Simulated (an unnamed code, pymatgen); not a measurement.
**From a powder pattern to the unit cell**

Radiation: neutrons of λ = 1.622 Å. One phase. It contains Se, Ga, Zn and S.

Simulated with pymatgen: kinematic powder neutron diffraction, constant wavelength, bound coherent scattering lengths of natural elements, Lorentz factor 1/(sin² θ cos θ), nuclear scattering alone; isotropic B of 1.13 Å² (Se), 1.33 Å² (Ga), 1.18 Å² (Zn) and 1.26 Å² (S). In this Laue class inequivalent planes fall at the same angle; a line is named by one strong member, which may differ between radiations. Listed are lines of intensity 0.1 or more between 10° and 60°.

```csv
2θ (°),I
14.792,3.5
22.266,29.8
28.477,23.8
28.807,52.5
29.837,12.4
30.094,24.9
31.028,8.9
33.403,42.1
34.814,18.9
37.545,3.8
38.013,27.1
39.777,15.9
43.585,31.6
45.433,2.5
45.613,20.5
49.889,7.3
50.224,100.0
50.839,4.7
52.129,69.0
52.652,1.8
53.556,1.3
55.582,28.5
56.797,16.3
58.748,5.6
58.933,12.8
59.222,1.4
59.521,19.2
59.669,6.3
```

**Task.** Index the lines, give the cell and say what the absences tell of the space group.

A cell with hexagonal axes accounts for every line: 1/d² = 4(h² + hk + k²)/(3a²) + l²/c². Least squares over the listed lines gives 4/(3a²) = 0.091277 and 1/c² = 0.000700 Å⁻².

```
2θ (°)  1/d² obs     hkl  1/d² calc
14.792   0.02519     006    0.02519
22.266   0.05668     009    0.05668
28.477   0.09198     101    0.09198
28.807   0.09408     012    0.09408
29.837   0.10077  0 0 12    0.10077
30.094   0.10247     104    0.10247
31.028   0.10877     015    0.10877
33.403   0.12557     107    0.12557
34.814   0.13607     018    0.13607
37.545   0.15746  0 0 15    0.15746
38.013   0.16126  1 0 10    0.16126
39.777   0.17596  0 1 11    0.17595
43.585   0.20955  1 0 13    0.20954
45.433   0.22674  0 0 18    0.22674
45.613   0.22844  0 1 14    0.22844
49.889   0.27043  1 0 16    0.27043
50.224   0.27383     110    0.27383
50.839   0.28013     113    0.28013
52.129   0.29352  0 1 17    0.29352
52.652   0.29902     116    0.29903
53.556   0.30861  0 0 21    0.30861
55.582   0.33052     119    0.33052
56.797   0.34391  1 0 19    0.34391
58.748   0.36581     021    0.36581
58.933   0.36791     202    0.36791
59.222   0.37120  0 1 20    0.37120
59.521   0.37461  1 1 12    0.37460
59.669   0.37630     024    0.37631
```

Cell: a = 3.8220 Å, c = 37.8017 Å; volume 478.2 Å³.

All indices obey -h+k+l=3n, so the lattice is rhombohedrally centred (R). The space group sets no further condition on zones or rows. Absences alone leave R3, R-3, R32, R3m and R-3m; intensities must choose among them.

The lines alone don't give the cell's content. In the model, 3 formula units of ZnGa2Se3S fill the cell, 22.8 Å³ a site, density 4.94 g/cm³.

The pattern was computed from this structure, ZnGa₂Se₃S, R3m (no. 160):

```csv
site,atom,x,y,z
3a,Se,0,0,0.2938
3a,Se,2/3,1/3,0.0339
3a,Se,0,0,0.1253
3a,Ga,0,0,0.2307
3a,Ga,0,0,0.0003
3a,Zn,2/3,1/3,0.1035
3a,S,2/3,1/3,0.2078
```

The structure is made up (other elements in a known structure type) and was relaxed with DFT (r2SCAN) in that symmetry; it need not be stable.

Run times and hardware (ZnGa2Se3S), all on 4 threads of Arm Neoverse V1, shared host:

| program | run | level | atoms | k-mesh | cutoff | wall time |
| --- | --- | --- | --- | --- | --- | --- |
| pymatgen | neutron powder pattern | – | – | – | – | 1.7 s |
| unnamed code | cell relaxation | r2SCAN | 7 | 8×8×8 | 500 eV | 3.4 min |

[Logs are printed without paths, hosts, clocks, repeated set-up lines and the standing remarks that a program may print on its own settings, such as how far it seeks lower states.]

[A formula made up here can match a known compound.]
